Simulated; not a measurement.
# Mg on W(100): change of the work function, part 2 of 5

Aim: the work function of W(100) at several coverages of Mg (hollow site), and the dipole that each adsorbate carries.

Plane-wave DFT, LDA, built-in PAW.

So far, work function, upper face (eV): step 2 (the clean slab) 4.42.

## 3. The covered slab, k-mesh 5×5×1, coverage 0.25 ML

System of this step: MgW20 (Mg/W(100)). The cell holds 21 atoms: 20 W and 1 Mg. Its edges and angles: a = 6.320 Å, b = 6.320 Å, c = 26.333 Å, α = 90.0°, β = 90.0°, γ = 90.0°. Vacuum lies along c.

The clean slab as it ended is repeated in the plane and the adsorbate is set on one face; the cell's size fixes the coverage, and the k-mesh shrinks with it to keep the sampling density about even. Adsorbate and upper layers relax, since the dipole depends on the height.

input.yaml reads:

```yaml
crystal:
  lattice:
    - [6.32, 0.0, 0.0]
    - [0.0, 6.32, 0.0]
    - [0.0, 0.0, 26.3326620818]
  atoms:
    - { symbol: W, position: [0.0, 0.0, 0.3417808641] }
    - { symbol: W, position: [0.25, 0.25, 0.4017823935] }
    - { symbol: W, position: [0.0, 0.0, 0.4593839619] }
    - { symbol: W, position: [0.25, 0.25, 0.5206414826] }
    - { symbol: W, position: [0.0, 0.0, 0.5722133625] }
    - { symbol: W, position: [0.0, 0.5, 0.3417808641] }
    - { symbol: W, position: [0.25, 0.75, 0.4017823935] }
    - { symbol: W, position: [0.0, 0.5, 0.4593839619] }
    - { symbol: W, position: [0.25, 0.75, 0.5206414826] }
    - { symbol: W, position: [0.0, 0.5, 0.5722133625] }
    - { symbol: W, position: [0.5, 0.0, 0.3417808641] }
    - { symbol: W, position: [0.75, 0.25, 0.4017823935] }
    - { symbol: W, position: [0.5, 0.0, 0.4593839619] }
    - { symbol: W, position: [0.75, 0.25, 0.5206414826] }
    - { symbol: W, position: [0.5, 0.0, 0.5722133625] }
    - { symbol: W, position: [0.5, 0.5, 0.3417808641] }
    - { symbol: W, position: [0.75, 0.75, 0.4017823935] }
    - { symbol: W, position: [0.5, 0.5, 0.4593839619] }
    - { symbol: W, position: [0.75, 0.75, 0.5206414826] }
    - { symbol: W, position: [0.5, 0.5, 0.5722133625] }
    - { symbol: Mg, position: [0.25, 0.25, 0.6582191359] }
kpoints:
  mp_grid: { grid: [5, 5, 1] }
hamiltonian:
  xc: lda
scf:
  occupations: { method: fermi_dirac, width: 0.1 }
  convergence: { dr2_threshold: 1.0e-08 }
efield:
  axis: 3
  dipole_correction: true
  ramp_position: 0.97
  ramp_width: 0.06
relax:
  f_tol: 0.02
  max_steps: 60
  constraints: [{ sites: [0, 1, 5, 6, 10, 11, 15, 16] }]
output:
  bader: true
  dos: { projected: true, e_range: [-8, 4] }
  write_potential: true
  write_density: true
  volumetric_format: npy
  elf: true
```

On the command line:

```console
$ dft run input.yaml --threads 8 --pin off --max-ram 12288MiB --backend cpu --events-out ev --progress --plain --runs-dir out
```

Numbers of over 12 decimals in the logs are rounded to 6 here.

The program printed:

```text
[...]
Crystal: 21 atoms, lattice volume = 1051.790 Å³
Basis set: ecut = 420 eV, 20549 PW (Γ)
Bands: 174, of which v1, the nominal top of the filled ones, is band 145 counted from 1 (144 counted from 0)
Symmetry: 8 space group operations
[...]
k-points: 6 of 25
[...]
SCF iter   1: F=—  HF=-204476.463773 eV  |F-HF|=—  |Δ(HF+E_count)|=         —  Δρ=7.84e-3  dr2=4.92e0  ethr=1.77e-3  p=0.250 e·Å  D=4.30e-2 V/Å  ΔV_dip=-1.13 eV  dr2_dipole=7.36e-1  V_vac-E_F(+/−)=3.68/4.82 eV  ⟨swp⟩=11.5  Hψ=5628  notcnv=0
[...]
SCF iter  10: F=-204476.176718 eV  HF=-204476.176718 eV  |F-HF|=4.80e-9  |Δ(HF+E_count)|=   8.53e-9  Δρ=5.53e-7  dr2=7.96e-9  ethr=3.45e-12  p=0.222 e·Å  D=3.82e-2 V/Å  ΔV_dip=-1.01 eV  dr2_dipole=9.27e-10  V_vac-E_F(+/−)=3.54/4.54 eV  ⟨swp⟩=12.7  Hψ=8170  notcnv=0
SCF 1 converged in 10 iterations: F = -204476.176718 eV  dr2 = 7.96e-9
[...]
relax step   1: F+E_penalty+E_count = -204476.17671830 eV  Δ(F+E_penalty+E_count) = +0.000e0 eV  max|allowed force component| = 1.347e0 eV/Å  Δτ_max = 0.0000 Å  (10 SCF iters, accepted)
[...]
SCF iter   1: F=—  HF=-204476.524809 eV  |F-HF|=—  |Δ(HF+E_count)|=         —  Δρ=3.58e-3  dr2=7.48e-1  ethr=1.69e-4  p=0.222 e·Å  D=3.82e-2 V/Å  ΔV_dip=-1.01 eV  dr2_dipole=1.99e-1  V_vac-E_F(+/−)=3.55/4.56 eV  ⟨swp⟩=2.0  Hψ=3710  notcnv=0
[...]
eigensolver tolerance schedule calibrated: the retry pair's looser diagonalisation under-reported the residual by θ = 0.35 (0.27/decade); ethr = c·dr2/N_el runs at the constant in force after the calibration composes with the one it found (an armed cap, an earlier calibration), c = 1.3e-2
[...]
SCF iter   2: F=—  HF=-204476.486300 eV  |F-HF|=—  |Δ(HF+E_count)|=   3.85e-2  Δρ=1.95e-3  dr2=1.55e-1  ethr=3.46e-5  p=0.198 e·Å  D=3.41e-2 V/Å  ΔV_dip=-0.90 eV  dr2_dipole=2.76e-3  V_vac-E_F(+/−)=3.65/4.54 eV  ⟨swp⟩=3.0  Hψ=2157  notcnv=0
[...]
SCF iter   9: F=-204476.467482 eV  HF=-204476.467482 eV  |F-HF|=1.66e-9  |Δ(HF+E_count)|=   9.43e-9  Δρ=3.76e-7  dr2=4.49e-9  ethr=1.00e-12  p=0.193 e·Å  D=3.32e-2 V/Å  ΔV_dip=-0.87 eV  dr2_dipole=1.92e-10  V_vac-E_F(+/−)=3.67/4.54 eV  ⟨swp⟩=12.2  Hψ=8012  notcnv=0
SCF 2 converged in 9 iterations: F = -204476.467482 eV  dr2 = 4.49e-9
relax step   2: F+E_penalty+E_count = -204476.46748204 eV  Δ(F+E_penalty+E_count) = -2.908e-1 eV  max|allowed force component| = 1.038e0 eV/Å  Δτ_max = 0.1982 Å  (9 SCF iters, accepted)
SCF iter   1: F=—  HF=-204476.669826 eV  |F-HF|=—  |Δ(HF+E_count)|=         —  Δρ=2.53e-3  dr2=7.20e-1  ethr=2.02e-3  p=0.193 e·Å  D=3.32e-2 V/Å  ΔV_dip=-0.87 eV  dr2_dipole=2.19e-1  V_vac-E_F(+/−)=3.68/4.56 eV  ⟨swp⟩=4.7  Hψ=2260  notcnv=0
[...]
SCF iter   9: F=-204476.655886 eV  HF=-204476.655886 eV  |F-HF|=3.38e-9  |Δ(HF+E_count)|=   9.40e-9  Δρ=4.37e-7  dr2=5.51e-9  ethr=3.45e-12  p=0.163 e·Å  D=2.80e-2 V/Å  ΔV_dip=-0.74 eV  dr2_dipole=2.07e-10  V_vac-E_F(+/−)=3.80/4.54 eV  ⟨swp⟩=12.0  Hψ=7842  notcnv=0
SCF 3 converged in 9 iterations: F = -204476.655886 eV  dr2 = 5.51e-9
[...]
relax step   3: F+E_penalty+E_count = -204476.65588563 eV  Δ(F+E_penalty+E_count) = -1.884e-1 eV  max|allowed force component| = 5.087e-1 eV/Å  Δτ_max = 0.1950 Å  (9 SCF iters, accepted)
[...]
relax step   4: F+E_penalty+E_count = -204476.73151837 eV  Δ(F+E_penalty+E_count) = -7.563e-2 eV  max|allowed force component| = 2.142e-1 eV/Å  Δτ_max = 0.1954 Å  (9 SCF iters, accepted)
[...]
relax step   5: F+E_penalty+E_count = -204476.74523308 eV  Δ(F+E_penalty+E_count) = -1.371e-2 eV  max|allowed force component| = 2.067e-1 eV/Å  Δτ_max = 0.0228 Å  (8 SCF iters, accepted)
[...]
relax step   6: F+E_penalty+E_count = -204476.74055155 eV  Δ(F+E_penalty+E_count) = +4.682e-3 eV  max|allowed force component| = 4.255e-1 eV/Å  Δτ_max = 0.0461 Å  (9 SCF iters, rejected (line search))
SCF iter   1: F=—  HF=-204476.762203 eV  |F-HF|=—  |Δ(HF+E_count)|=         —  Δρ=1.45e-3  dr2=4.77e-2  ethr=3.00e-4  p=0.112 e·Å  D=1.93e-2 V/Å  ΔV_dip=-0.51 eV  dr2_dipole=1.56e-3  V_vac-E_F(+/−)=4.02/4.53 eV  ⟨swp⟩=2.8  Hψ=1796  notcnv=0
[...]
SCF iter   8: F=-204476.753261 eV  HF=-204476.753261 eV  |F-HF|=1.66e-9  |Δ(HF+E_count)|=   1.96e-8  Δρ=4.30e-7  dr2=4.36e-9  ethr=3.45e-12  p=0.125 e·Å  D=2.16e-2 V/Å  ΔV_dip=-0.57 eV  dr2_dipole=6.98e-12  V_vac-E_F(+/−)=3.97/4.54 eV  ⟨swp⟩=12.3  Hψ=8033  notcnv=0
SCF 7 converged in 8 iterations: F = -204476.753261 eV  dr2 = 4.36e-9
relax step   7: F+E_penalty+E_count = -204476.75326109 eV  Δ(F+E_penalty+E_count) = -8.028e-3 eV  max|allowed force component| = 1.663e-2 eV/Å  Δτ_max = 0.0227 Å  (8 SCF iters, accepted)
NSCF: frozen V_eff on 6 k-points
[...]
SCF converged after 8 iterations
Free energy (F): -204476.753261 eV
[...]
Internal energy: -204476.042902 eV  (E = F + TS)
E sigma→0 (E₀):  -204476.398081 eV
Entropy (-TS):   -0.710359 eV (-33.827 meV/atom)
Fermi energy:    3.967749 eV
Dipole field:    D = 0.021562 V/Å  (p = 0.125332 e·Å, saw-weighted, corrected)
Work function:   Φ+ = 3.9694 eV   Φ− = 4.5372 eV
[...]
--- Forces (eV/Å), atoms counted from 1 ---
  atom   1  W      0.00161536     0.00161536     1.87918545
  atom   2  W     -0.00000000    -0.00000000    -1.76852735
  atom   3  W     -0.00017471    -0.00017471     0.00117766
  atom   4  W     -0.00000000    -0.00000000    -0.00363350
  atom   5  W     -0.01662729    -0.01662729     0.01130656
  atom   6  W      0.00161536    -0.00161536     1.87918545
  atom   7  W     -0.00000000    -0.00000000    -1.87900437
  atom   8  W     -0.00017471     0.00017471     0.00117766
  atom   9  W     -0.00000000    -0.00000000     0.01176499
  atom  10  W     -0.01662729     0.01662729     0.01130656
  atom  11  W     -0.00161536     0.00161536     1.87918545
  atom  12  W     -0.00000000     0.00000000    -1.87900437
  atom  13  W      0.00017471    -0.00017471     0.00117766
  atom  14  W      0.00000000     0.00000000     0.01176499
  atom  15  W      0.01662729    -0.01662729     0.01130656
  atom  16  W     -0.00161536    -0.00161536     1.87918545
  atom  17  W     -0.00000000     0.00000000    -2.05362601
  atom  18  W      0.00017471     0.00017471     0.00117766
  atom  19  W     -0.00000000     0.00000000    -0.00364088
  atom  20  W      0.01662729     0.01662729     0.01130656
  atom  21  Mg    -0.00000000    -0.00000000    -0.00207862
  max |Σ_I F_I| component: 6.94e-4 eV/Å
--- Band table (eV; the first three rows and the last of 6) ---
  k-point 0: bands = [... 141 lower, 3.9236, 3.9236, 3.9924, 4.0483, 4.0483, 4.0726, 4.2467, 4.9734, ... 25 higher]
  k-point 1: bands = [... 141 lower, 3.7879, 3.9957, 4.0485, 4.0900, 4.1187, 4.3867, 4.5397, 4.5875, ... 25 higher]
  k-point 2: bands = [... 141 lower, 3.6338, 3.6805, 3.9052, 4.0161, 4.2139, 4.3143, 4.4225, 4.4494, ... 25 higher]
  k-point 5: bands = [... 141 lower, 3.5732, 3.6013, 3.7132, 3.7295, 3.7642, 3.8158, 3.9841, 4.0036, ... 25 higher]
--- Relaxed structure (7 steps of the walk, 6 accepted, 0 SCFs on fresh bases) ---
  F+E_penalty+E_count = -204476.75326109 eV   max|allowed force component| = 1.663e-2 eV/Å
  atoms:
    - { symbol: W, position: [0.0, 0.0, 0.341781] }
    - { symbol: W, position: [0.250000, 0.250000, 0.401782] }
    - { symbol: W, position: [0.0017055, 0.0017055, 0.459679] }
    - { symbol: W, position: [0.250000, 0.250000, 0.522095] }
    - { symbol: W, position: [-0.014369, -0.014369, 0.573723] }
    - { symbol: W, position: [0.0, 0.500000, 0.341781] }
    - { symbol: W, position: [0.250000, 0.75, 0.401782] }
    - { symbol: W, position: [0.0017055, 0.498294, 0.459679] }
    - { symbol: W, position: [0.250000, 0.75, 0.520597] }
    - { symbol: W, position: [-0.014369, 0.514369, 0.573723] }
    - { symbol: W, position: [0.500000, 0.0, 0.341781] }
    - { symbol: W, position: [0.75, 0.250000, 0.401782] }
    - { symbol: W, position: [0.498294, 0.0017055, 0.459679] }
    - { symbol: W, position: [0.75, 0.250000, 0.520597] }
    - { symbol: W, position: [0.514369, -0.014369, 0.573723] }
    - { symbol: W, position: [0.500000, 0.500000, 0.341781] }
    - { symbol: W, position: [0.75, 0.75, 0.401782] }
    - { symbol: W, position: [0.498294, 0.498294, 0.459679] }
    - { symbol: W, position: [0.75, 0.75, 0.517674] }
    - { symbol: W, position: [0.514369, 0.514369, 0.573723] }
    - { symbol: Mg, position: [0.250000, 0.250000, 0.635806] }
--- Bader charges: 21 sites ---
  site symbol  charge [e]  shift [e]
     0      W     -0.0776     0.0000
     1      W      0.0549     0.0000
     2      W      0.0668     0.0000
     3      W      0.0018     0.0000
     4      W     -0.3283     0.0000
     5      W     -0.0776     0.0000
     6      W      0.0466     0.0000
     7      W      0.0668     0.0000
     8      W      0.0474     0.0000
     9      W     -0.3283     0.0000
    10      W     -0.0776     0.0000
    11      W      0.0466     0.0000
    12      W      0.0669     0.0000
    13      W      0.0474     0.0000
    14      W     -0.3283     0.0000
    15      W     -0.0776     0.0000
    16      W      0.0556     0.0000
    17      W      0.0668     0.0000
    18      W      0.0348     0.0001
    19      W     -0.3283     0.0000
    20     Mg      1.0212     0.0001
  estimated error of the sums over rays = 8.1e-4 e
```

Elapsed: 2.9 min, on 8 threads of Arm Neoverse V2, shared host; peak memory 5.1 GiB.

Step by step:

```
step  energy less that of the first step (eV)  largest force component (eV/Å)
   1                                   0.0000                          1.3469
   2                                  -0.2908                          1.0379
   3                                  -0.4792                          0.5087
   4                                  -0.5548                          0.2142
   5                                  -0.5685                          0.2067
   6                                  -0.5638                          0.4255
   7                                  -0.5765                          0.0166
```

Relaxation step 6 was tried and not accepted.

The run keeps the 8 symmetry operations that it works with, so distortions that break them were not tested.

The atoms that moved most (Å):

```
atom      dx      dy      dz  length
Mg21   0.000   0.000  -0.590   0.590
 W20   0.091   0.091   0.040   0.134
 W15   0.091  -0.091   0.040   0.134
 W10  -0.091   0.091   0.040   0.134
  W5  -0.091  -0.091   0.040   0.134
 W19   0.000   0.000  -0.078   0.078
  W4   0.000   0.000   0.038   0.038
 W18  -0.011  -0.011   0.008   0.017
```

The relaxed structure:

```cif
data_structure
_symmetry_space_group_name_H-M 'P 1'
_symmetry_Int_Tables_number 1
_cell_length_a 6.3200
_cell_length_b 6.3200
_cell_length_c 26.3327
_cell_angle_alpha 90.000
_cell_angle_beta 90.000
_cell_angle_gamma 90.000
_cell_volume 1051.79
loop_
_atom_site_label
_atom_site_type_symbol
_atom_site_fract_x
_atom_site_fract_y
_atom_site_fract_z
_atom_site_occupancy
W1 W 0.00000 0.00000 0.34178 1
W2 W 0.25000 0.25000 0.40178 1
W3 W 0.00171 0.00171 0.45968 1
W4 W 0.25000 0.25000 0.52209 1
W5 W 0.98563 0.98563 0.57372 1
W6 W 0.00000 0.50000 0.34178 1
W7 W 0.25000 0.75000 0.40178 1
W8 W 0.00171 0.49829 0.45968 1
W9 W 0.25000 0.75000 0.52060 1
W10 W 0.98563 0.51437 0.57372 1
W11 W 0.50000 0.00000 0.34178 1
W12 W 0.75000 0.25000 0.40178 1
W13 W 0.49829 0.00171 0.45968 1
W14 W 0.75000 0.25000 0.52060 1
W15 W 0.51437 0.98563 0.57372 1
W16 W 0.50000 0.50000 0.34178 1
W17 W 0.75000 0.75000 0.40178 1
W18 W 0.49829 0.49829 0.45968 1
W19 W 0.75000 0.75000 0.51767 1
W20 W 0.51437 0.51437 0.57372 1
Mg21 Mg 0.25000 0.25000 0.63581 1
```

This step gave:

| Property | Result |
| --- | --- |
| energy at zero smearing | -204476.3981 eV |
| work function, upper face | 3.969 eV |
| work function, lower face | 4.537 eV |
| dipole along the normal | 0.1253 e·Å |
| step between the vacuum levels | -0.5678 eV |

Running mean over 1.58 Å of the planar mean; the ramp of the sawtooth is left out. Table of electron's electrostatic potential energy less the Fermi level by z:

```
z (Å)  electron's electrostatic potential energy less the Fermi level (eV)
    4                                                                 4.54
    5                                                                 4.53
    6                                                                 4.45
    7                                                                 3.71
    8                                                                -2.29
    9                                                                -11.1
   10                                                                -12.1
   11                                                                -12.9
   12                                                                -12.7
   13                                                                -12.4
   14                                                                -13.6
   15                                                                -12.5
   16                                                                -4.68
   17                                                                 1.24
   18                                                                 3.39
   19                                                                 3.90
   20                                                                 3.96
   21                                                                 3.97
   22                                                                 3.97
   23                                                                 3.97
```

The density of states has structure finer than the step of the table below, so its rows give means over 0.25 eV, whole bins alone (the curve runs from -8 to 1.98 eV). Peaks (eV: height): -3.970: 42.9, -3.160: 47.0, -2.770: 43.9, -2.620: 41.8, -2.530: 44.6, -0.630: 63.0, 1.320: 42.6.

Table of density of states by energy, zero at the Fermi level; means over each step:

```
energy (eV)  density of states (states/eV a cell)
      -7.75                                  1.35
      -7.50                                 0.815
      -7.25                                 0.352
      -7.00                                  3.24
      -6.75                                  3.74
      -6.50                                  1.73
      -6.25                                  5.25
      -6.00                                  7.68
      -5.75                                  9.45
      -5.50                                  9.81
      -5.25                                  17.7
      -5.00                                  15.1
      -4.75                                  14.1
      -4.50                                  15.9
      -4.25                                  24.4
      -4.00                                  24.7
      -3.75                                  12.0
      -3.50                                  13.1
      -3.25                                  23.3
      -3.00                                  23.5
      -2.75                                  22.4
      -2.50                                  29.6
      -2.25                                  28.6
      -2.00                                  23.3
      -1.75                                  22.2
      -1.50                                  23.5
      -1.25                                  20.2
      -1.00                                  12.9
      -0.75                                  20.6
      -0.50                                  25.7
      -0.25                                  20.4
       0.00                                  24.1
       0.25                                  15.6
       0.50                                  15.6
       0.75                                  19.1
       1.00                                  22.8
       1.25                                  26.6
       1.50                                  24.8
       1.75                                  25.8
```

Projected DOS per atom over height of the atomic layer and energy from the Fermi level. Layers: W4 W4 W4 W4 W4 Mg from below.

Values in states/eV, 22 rows by 6 columns, each cell a mean:
```
1.47 1.20 1.14 1.19 0.96 0.08
1.72 0.95 1.14 0.84 1.20 0.15
1.54 0.59 0.97 0.50 1.16 0.23
1.13 0.40 0.45 0.37 1.11 0.18
2.28 0.41 0.54 0.40 1.31 0.19
2.01 0.69 0.49 0.70 1.86 0.24
0.76 0.51 0.34 0.55 1.24 0.26
1.37 0.90 0.90 0.82 1.14 0.24
1.21 0.98 1.05 0.87 1.18 0.26
1.52 1.25 1.25 1.20 1.49 0.42
1.12 1.39 1.13 1.36 1.03 0.16
0.59 1.33 1.20 1.46 1.00 0.12
0.42 0.81 0.60 0.77 0.48 0.05
1.32 1.52 1.23 1.22 0.91 0.11
0.36 0.64 0.85 0.97 0.89 0.21
0.35 0.86 1.23 0.93 0.49 0.12
0.21 0.64 0.90 0.70 0.29 0.04
0.16 0.41 0.54 0.46 0.21 0.03
0.12 0.22 0.19 0.22 0.14 0.03
0.12 0.23 0.21 0.23 0.15 0.03
0.01 0.04 0.06 0.05 0.02 0.00
0.03 0.09 0.14 0.10 0.04 0.00
```
Columns: height of the atomic layer (Å) from 9 to 16.7 (not evenly spaced); rows upwards: energy from the Fermi level (eV) from -7.96 to 1.95.

Valence density in the ca plane at fractional y = 0.250, with atoms of W and Mg within 0.2 Å of it. It is the smooth field of the valence electrons, not physical close to the nuclei.

Ten steps, logarithmic in the rise over the least value, from '0' (0 e/Å³) to '9' (21 e/Å³), each cell a mean:
```
01111111111111111111111000000000000000000000
00111223322111233321110000000000000000000000
00111256653112356642110000000000000000000000
00011366663212466652110000000000000000000000
00011366663212466652110000000000000000000000
00111256652112356642110000000000000000000000
00111223322111233321110000000000000000000000
01111111111111111111111000000000000000000000
01111111111111111111111100000000000000000000
00111222222111222221111110000000000000000000
00111245542112245532111133100000000000000000
00011366663112466652111488400000000000000000
00011366663112466653111699610000000000000000
00011356653112466652111488400000000000000000
00111245542112245432111122100000000000000000
00111122222111222221111110000000000000000000
01111111111111111111111000000000000000000000
```
Columns run along c (16.0 Å, from fractional 0.30 to 0.91 of the cell), rows up along a (6.3 Å). Atoms in or near the plane, at fractional coordinates: W at (0.40, 0.25), W at (0.52, 0.25), W at (0.40, 0.75), W at (0.52, 0.75), Mg at (0.64, 0.25).

ELF in the ca plane at fractional y = 0.250, with atoms of W and Mg within 0.2 Å of it. It is the smooth field of the valence electrons, not physical close to the nuclei.

Values, 9 rows by 16 columns, each cell a mean:
```
0.37 0.44 0.28 0.33 0.45 0.30 0.29 0.40 0.39 0.45 0.27 0.06 0.01 0.00 0.00 0.00
0.31 0.33 0.50 0.45 0.33 0.47 0.48 0.32 0.28 0.18 0.06 0.01 0.00 0.00 0.00 0.00
0.31 0.30 0.48 0.45 0.29 0.46 0.47 0.29 0.27 0.15 0.05 0.01 0.00 0.00 0.00 0.00
0.36 0.44 0.30 0.32 0.45 0.31 0.30 0.40 0.36 0.38 0.21 0.04 0.00 0.00 0.00 0.00
0.39 0.44 0.33 0.40 0.43 0.37 0.35 0.42 0.50 0.56 0.51 0.18 0.02 0.00 0.00 0.00
0.34 0.41 0.38 0.37 0.43 0.36 0.38 0.41 0.24 0.17 0.50 0.34 0.05 0.00 0.00 0.00
0.30 0.28 0.44 0.44 0.27 0.44 0.44 0.25 0.24 0.30 0.36 0.41 0.07 0.00 0.00 0.00
0.33 0.38 0.46 0.41 0.39 0.42 0.45 0.38 0.22 0.20 0.46 0.36 0.05 0.00 0.00 0.00
0.39 0.44 0.31 0.37 0.44 0.34 0.32 0.44 0.47 0.48 0.55 0.22 0.03 0.00 0.00 0.00
```
Columns run along c (16.0 Å, from fractional 0.30 to 0.91 of the cell), rows up along a (6.3 Å). Atoms in or near the plane, at fractional coordinates: W at (0.40, 0.25), W at (0.52, 0.25), W at (0.40, 0.75), W at (0.52, 0.75), Mg at (0.64, 0.25).

(Part 2 of 5 ends here.)

[Logs are printed without paths, hosts, clocks, repeated set-up lines and the standing remarks that a program may print on its own settings, such as how far it seeks lower states.]

[Hosts, paths, dates, database ids (printed as entryN), source tags and the programs' standing remarks are cut or masked in the printed files.]

[Maps of the electrostatic potential energy from the program leave out the sawtooth potential of an applied field or a dipole correction, so their vacuum need not be flat; planar profiles and work functions include it.]

[The density of states shown here was stored with 400 of the rows of the run's finer table, so its peaks can read low, often by over a quarter, or be missed, and its means over a window can be off by a tenth or more.]
